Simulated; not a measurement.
**Quasiparticle gap of RuIBr (1T monolayer (Janus))**

Wanted: the gap of RuIBr (1T monolayer (Janus)) with a many-body correction, and the time that it takes.

Main program and level: unnamed code; PBE, then G0W0 on it, plane waves, PAW.

Report form: the programs' logs are mostly left out.

In doubt: masses and optical values from hybrid runs of this build are listed as unsure (in some of the runs), which bears on the screening that GW takes from such a start.

## Step 1: The structure

The cell holds 3 atoms: 1 Ru, 1 Br and 1 I. Cell: a = 3.905 Å, b = 3.905 Å, c = 28.700 Å, α = 90.0°, β = 90.0°, γ = 120.0°. Vacuum lies along c.

The structure was relaxed with PBE. The runs that relaxed it are not among those shown. Spin-orbit coupling is left out unless a step names it. The default PAW set here is soft_2. Its files were made with PBE. The Coulomb interaction is cut off across the vacuum.

## Step 2: The PBE band structure

Levels along a band path and on the mesh show where this functional puts the band edges.

This step: DFT, PBE, plane waves, PAW.

Contents of input.yaml:

```yaml
crystal:
  lattice:
    - [3.9048318682, 0.0, 0.0]
    - [-1.9524159341, 3.3816835953, 0.0]
    - [0.0, 0.0, 28.7]
  atoms:
    - { symbol: Ru, position: [0.0, 0.0, 0.4991747344] }
    - { symbol: Br, position: [0.3333333333, 0.6666666667, 0.547480583] }
    - { symbol: I, position: [0.6666666667, 0.3333333333, 0.452519417] }
  periodic: [true, true, false]
kpoints:
  mp_grid: { grid: [6, 6, 1] }
  band_path:
    path:
      - [0, 0, 0]
      - [0.5, 0, 0]
      - [0.3333333333333, 0.3333333333333, 0]
      - [0, 0, 0]
    npoints: 10
hamiltonian:
  xc: pbe
scf:
  occupations: { method: fermi_dirac, width: 0.02 }
  n_extra_bands: 5
output:
  eigenvalues: true
  write_density: true
  write_potential: true
  elf: true
  volumetric_format: npy
```

Launch:

```
dft run input.yaml --threads 8 --pin off --max-ram 13824MiB --backend cpu --events-out ev --progress --plain --runs-dir out
```

Wall time 3.8 s (8 threads of Arm Neoverse V1, shared host); peak memory 0.81 GiB; 24 s of CPU time.

This step gave:

```
filled bands                    : 20
gap                             : 1.147 eV
valence top at                  : k = (0.200, 0.000, 0.000)
conduction bottom at            : k = (0.250, 0.000, 0.000)
least direct gap                : 1.165 eV
cell height                     : 28.70 Å
thickness between outer atoms   : 2.725 Å
ionisation potential (top face) : 5.182 eV
electron affinity (top face)    : 4.034 eV
```

Over mesh and path the gap is 1.147 eV, from k = (0.200, 0.000, 0.000) to k = (0.250, 0.000, 0.000). The least direct gap found is 1.165 eV, at k = (0.250, 0.000, 0.000). On the 6×6×1 mesh alone the same run gives 1.255 eV, so that mesh misses an edge of PBE: 1.255 − 1.147 = +0.108 eV. The program's warnings for this run: xc potential rough in thin density.

Electronic bands along the path, in eV, zero at the top of the highest nominally filled band:

```
  point  band 17  band 18  band 19  band 20  band 21  band 22  band 23  band 24
      Γ    -1.99    -1.10    -1.10    -0.20     2.09     2.09     3.44     4.32
halfway    -2.19    -0.91    -0.41    -0.02     1.15     1.76     4.43     5.06
      M    -3.04    -1.00    -0.52    -0.37     1.82     1.91     4.40     5.01
halfway    -3.14    -0.77    -0.42    -0.29     1.42     1.74     4.96     6.02
      K    -3.51    -0.79    -0.24    -0.19     1.24     1.55     5.67     6.22
halfway    -2.26    -0.73    -0.34    -0.11     1.32     1.36     4.74     5.53
      Γ    -1.99    -1.10    -1.10    -0.20     2.09     2.09     3.44     4.32
```

ELF in the ca plane at fractional y = 0.000, with atoms of Ru within 0.2 Å of it. It is the smooth field of the valence electrons, not physical close to the nuclei.

Ten even steps from '0' (0.00) to '9' (0.73), each cell a mean:
```
00000000000000000002348878742100000000000000
00000000000000000113333686322110000000000000
00000000000000002356663332245532100000000000
00000000000000125788886322589875210000000000
00000000000000146899876312699986410000000000
00000000000000136898886312689986310000000000
00000000000000013577875322367753100000000000
00000000000000001234543464223221000000000000
00000000000000000012335898532100000000000000
00000000000000000002359748952100000000000000
```
Columns run along c (16.0 Å, from fractional 0.20 to 0.75 of the cell), rows up along a (3.9 Å). Atoms in or near the plane, at fractional coordinates: Ru at (0.50, 0.00).

Electrostatic potential energy in the ca plane at fractional y = 0.000, with atoms of Ru within 0.2 Å of it. With pseudopotentials it is smooth inside the atoms' cores, unlike the true potential.

Ten even steps from '0' (-36 eV) to '9' (0 eV), each cell a mean:
```
99999999999999999999970000179999999999999999
99999999999999999999984001589999999999999999
99999999999999999998887767889999999999999999
99999999999999999988778888888999999999999999
99999999999999999987668899888899999999999999
99999999999999999987678899888899999999999999
99999999999999999988888888888999999999999999
99999999999999999999886424789999999999999999
99999999999999999999972000389999999999999999
99999999999999999999960000179999999999999999
```
Columns run along c (16.0 Å, from fractional 0.20 to 0.75 of the cell; values clipped at the 3rd and 97th percentile), rows up along a (3.9 Å). Atoms in or near the plane, at fractional coordinates: Ru at (0.50, 0.00).

## Step 3: G0W0 on the 6×6×1 mesh

G0W0 replaces the xc potential by a self-energy built once from the orbitals of the start. Levels are corrected in the window of bands that the input names, at points of the mesh.

This step: G0W0 on PBE, plane waves, PAW.

input.yaml, the sections that differ from step 2:

```yaml
kpoints:
  mp_grid: { grid: [6, 6, 1] }
scf:
  occupations: { method: fixed }
  convergence: { dr2_threshold: 1.0e-10 }
gw:
  n_empty_bands: 503
  ecut_chi: 70.0
  qp_bands: [v2, c2]
  qp_kpoints: band_edges
  screening: { model: contour_deformation }
# crystal, hamiltonian: as in step 2
# output: removed
```

Elapsed: 3.6 min, on 8 threads; peak memory 9.1 GiB.

Numbers from this step:

* bands summed: 523
* plane waves in the screening matrix: 513
* q-points in the mesh: 36
* G0W0 gap over the corrected points: 2.174 eV
* k of the valence top: 0, 0.1667, 0
* k of the conduction bottom: 0.3333, 0.3333, 0
* starting gap on the mesh: 1.255 eV
* Z at the valence top: 0.6557
* Z at the conduction bottom: 0.6773
* least direct G0W0 gap over the corrected points: 2.188 eV

Over all 7 irreducible mesh points the G0W0 gap is 2.174 eV, from k = (0.000, 0.167, 0.000) to k = (0.333, 0.333, 0.000). The PBE gap of this run on the mesh is 1.255 eV. The two states that bound the G0W0 gap lie that far apart at the start, so the correction of the gap is 2.174 − 1.255 = +0.919 eV. The program marks 2 of the 28 corrected levels as in doubt (Z under floor, energies apart), neither edge state among them.

Labels follow the order of the start: v1 is the top filled band, c1 the lowest empty one; levels that stay degenerate share a row, the window can cut a multiplet, doubted levels are not marked in this list, bands outside the window were not corrected, and the list may be a part of the corrected levels. Levels before and after the correction, in eV, zero at the valence-band top of each column:

```
           conduction bottom  valence top
Kohn-Sham               1.25         0.00
     G0W0               2.17         0.00
```

```
                        level  occupation  energy (eV)
Kohn-Sham      (0 0.167 0) v2           2       -0.567
Kohn-Sham      (0 0.167 0) v1           2        0.000
Kohn-Sham      (0 0.167 0) c1           0        1.309
Kohn-Sham      (0 0.167 0) c2           0        1.869
Kohn-Sham  (0.333 0.333 0) v2           2       -0.222
Kohn-Sham  (0.333 0.333 0) v1           2       -0.178
Kohn-Sham  (0.333 0.333 0) c1           0        1.255
Kohn-Sham  (0.333 0.333 0) c2           0        1.566
     G0W0      (0 0.167 0) v2           2       -0.541
     G0W0      (0 0.167 0) v1           2        0.000
     G0W0      (0 0.167 0) c1           0        2.188
     G0W0      (0 0.167 0) c2           0        2.717
     G0W0  (0.333 0.333 0) v2           2       -0.166
     G0W0  (0.333 0.333 0) v1           2       -0.146
     G0W0  (0.333 0.333 0) c1           0        2.174
     G0W0  (0.333 0.333 0) c2           0        2.491
```

The parts of the quasiparticle energy for the two states that bound the G0W0 gap, in eV on the run's own scale (QP = start + Σx + Σc − Vxc, with Σc at the quasiparticle energy):

```
             edge                      k  band   start       Σx      Σc      Vxc      Z      QP
      valence top  (0.000, 0.167, 0.000)    20  −4.782  −25.434   3.515  −21.832  0.656  −4.869
conduction bottom  (0.333, 0.333, 0.000)    21  −3.527  −16.213  −4.011  −21.056  0.677  −2.695
```

## Step 4: Spin-orbit coupling

This run has two-component orbitals with spin-orbit coupling.

This step: DFT, PBE with spin-orbit coupling, plane waves, PAW.

input.yaml, the sections that differ from step 3:

```yaml
kpoints:
  mp_grid: { grid: [6, 6, 1] }
  band_path:
    path:
      - [0, 0, 0]
      - [0.5, 0, 0]
      - [0.3333333333333, 0.3333333333333, 0]
      - [0, 0, 0]
    npoints: 10
scf:
  occupations: { method: fermi_dirac, width: 0.02 }
  n_extra_bands: 10
magnetization:
  noncollinear: true
  spin_orbit: true
output:
  eigenvalues: true
# crystal, hamiltonian: as in step 3
# gw: removed
```

Elapsed: 21 s, on 8 threads; peak memory 2.1 GiB.

This step gave:

| Property | Result |
| --- | --- |
| filled bands | 40 |
| gap | 1.105 eV |
| valence top at | k = (0.200, 0.000, 0.000) |
| conduction bottom at | k = (0.250, 0.000, 0.000) |
| least direct gap | 1.120 eV |
| cell height | 28.70 Å |
| thickness between outer atoms | 2.725 Å |
| ionisation potential (top face) | 5.139 eV |
| electron affinity (top face) | 4.034 eV |

Over mesh and path the gap is 1.105 eV, from k = (0.200, 0.000, 0.000) to k = (0.250, 0.000, 0.000). The least direct gap found is 1.120 eV, at k = (0.250, 0.000, 0.000). On the 6×6×1 mesh alone the same run gives 1.205 eV, so that mesh misses an edge of PBE+SOC: 1.205 − 1.105 = +0.100 eV. PBE+SOC against PBE: 1.105 − 1.147 = −0.042 eV, with the same mesh, set of files (read in its fully relativistic form for the spin-orbit run) and cutoff, and both edges at the same k points.

## Step 5: Side by side

Each gap is the least one over the points named; times are wall times on shared hosts, not benchmarks. A G0W0 time includes the run's own self-consistent start. Rows marked * are further runs, not shown as steps, whose inputs differ from the G0W0 step on the same start in the columns given; solver thresholds can differ too. Rows marked ? have an edge level that the program doubts.

```
     level   mesh       files, cutoff  bands summed, screening                          points  gap (eV)            valence top      conduction bottom  least direct gap (eV)     time
       PBE  6×6×1  soft_2 PAW, 420 eV                        -                   mesh and path     1.147  (0.200, 0.000, 0.000)  (0.250, 0.000, 0.000)                  1.165    3.8 s
   PBE+SOC  6×6×1  soft_2 PAW, 420 eV                        -                   mesh and path     1.105  (0.200, 0.000, 0.000)  (0.250, 0.000, 0.000)                  1.120     21 s
G0W0@PBE*?  6×6×1  soft_2 PAW, 420 eV               102, 21 eV   all 7 irreducible mesh points     2.265  (0.000, 0.167, 0.000)  (0.000, 0.167, 0.000)                  2.265     14 s
G0W0@PBE*?  6×6×1  soft_2 PAW, 420 eV               254, 42 eV   all 7 irreducible mesh points     2.177  (0.000, 0.167, 0.000)  (0.333, 0.333, 0.000)                  2.191     48 s
  G0W0@PBE  6×6×1  soft_2 PAW, 420 eV               523, 70 eV   all 7 irreducible mesh points     2.174  (0.000, 0.167, 0.000)  (0.333, 0.333, 0.000)                  2.188  3.6 min
 G0W0@PBE*  6×6×1  soft_2 PAW, 420 eV              945, 105 eV   all 7 irreducible mesh points     2.190  (0.000, 0.167, 0.000)  (0.333, 0.333, 0.000)                  2.200   15 min
G0W0@PBE*?  9×9×1  soft_2 PAW, 420 eV               254, 42 eV  all 12 irreducible mesh points     2.027  (0.000, 0.222, 0.000)  (0.000, 0.222, 0.000)                  2.027  2.6 min
G0W0@PBE*?  3×3×1  soft_2 PAW, 420 eV               254, 42 eV   all 3 irreducible mesh points     2.262  (0.000, 0.333, 0.000)  (0.333, 0.333, 0.000)                  2.346     15 s
```

## Step 6: Summary of results

```
PBE gap over mesh and path                      : 1.147 eV, from k = (0.200, 0.000, 0.000) to k = (0.250, 0.000, 0.000)
G0W0@PBE gap over all 7 irreducible mesh points : 2.174 eV, from k = (0.000, 0.167, 0.000) to k = (0.333, 0.333, 0.000)
PBE+SOC gap over mesh and path                  : 1.105 eV
GW settings                                     : 6×6×1 mesh, 503 empty bands, screening to 70 eV
known limits                                    : finite bands, screening cutoff and k mesh; no spin-orbit coupling in G0W0; no spin polarisation; screening cutoff under 40 eV in some runs; crude mesh
```

Over all 7 irreducible mesh points the G0W0 gap is 2.174 eV, from k = (0.000, 0.167, 0.000) to k = (0.333, 0.333, 0.000). The PBE gap of this run on the mesh is 1.255 eV. The two states that bound the G0W0 gap lie that far apart at the start, so the correction of the gap is 2.174 − 1.255 = +0.919 eV. The valence state moves by −4.869 − (−4.782) = −0.087 eV and the conduction state by −2.695 − (−3.527) = +0.832 eV, on the run's own scale; how far single levels stand from their limit in bands is not shown. Over mesh and path, PBE puts the valence top at k = (0.200, 0.000, 0.000) and conduction bottom at k = (0.250, 0.000, 0.000), where no G0W0 correction was computed. The G0W0 gap over the whole zone is therefore not known from this run; at its settings it can only be equal to or under the 2.174 eV found, and no correction is carried over from another point. For the start itself the gap is 1.147 eV over mesh and path and 1.255 eV on the mesh of the G0W0 run. From 102 bands and 21 eV to 945 bands and 105 eV the gap moves by 2.190 − 2.265 = −0.075 eV (rung by rung 2.265, 2.177, 2.174, 2.190 eV); bands and screening cutoff rise together, so their parts are not told apart. The states that bound the gap change along the series, so no limit is drawn and it is not known. With the 9×9×1 mesh in place of the 6×6×1 mesh and all else as in the G0W0@PBE row with 254 bands, the gap differs by 2.027 − 2.177 = −0.150 eV, and that of the start by 1.148 − 1.255 = −0.107 eV; an edge lies at another k point, so this need not be the shift of one pair of states. The program doubts an edge level of G0W0@PBE with 254 bands (9×9×1, soft_2 PAW). The program doubts an edge level of G0W0@PBE with 254 bands (6×6×1, soft_2 PAW). With the 3×3×1 mesh in place of the 6×6×1 mesh and all else as in the G0W0@PBE row with 254 bands, the gap differs by 2.262 − 2.177 = +0.085 eV, and that of the start by 1.367 − 1.255 = +0.112 eV; an edge lies at another k point, so this need not be the shift of one pair of states. The program doubts an edge level of G0W0@PBE with 254 bands (3×3×1, soft_2 PAW). The program doubts an edge level of G0W0@PBE with 254 bands (6×6×1, soft_2 PAW). G0W0 on other starts in this series, not shown as steps and not all at these settings: 3.492 eV on HSE06 (6×6×1, soft_2 PAW, 254 bands, 42 eV). PBE+SOC against PBE: 1.105 − 1.147 = −0.042 eV, with the same mesh, set of files (read in its fully relativistic form for the spin-orbit run) and cutoff, and both edges at the same k points. What spin-orbit coupling does to the G0W0 levels was not computed, so no sum with the G0W0 gap is formed. For the G0W0 step: the program marks 2 of the 28 corrected levels as in doubt (Z under floor, energies apart), neither edge state among them. The G0W0 runs are scalar-relativistic. The runs have no spin polarisation, and the cell holds Ru; whether a magnetic state lies lower is not shown here. Where d states form a band edge, one-shot GW is known to depend on its start; the orbital character of the edges was not analysed here. G0W0 is shown with one set of atomic data (soft_2 PAW), so the error from the files is not known here. A screening cutoff under 40 eV is crude: G0W0@PBE with 102 bands at 21 eV. The 3×3×1 mesh is crude for this cell: the images of its supercell lie only 12 Å apart.

[Paths, hosts, dates, memory and timing lines, banners, echoed tables and standing remarks are left out of the program output.]

[Logs are printed without paths, hosts, clocks, repeated set-up lines and the standing remarks that a program may print on its own settings, such as how far it seeks lower states.]

[Runs of the session that timed out or met a known fault of the program may be left out.]

[Cells called generated may have been cut or substituted from an entry of the Crystallography Open Database or the Materials Project.]

[Hosts, paths, dates, database ids (printed as entryN), source tags and the programs' standing remarks are cut or masked in the printed files.]
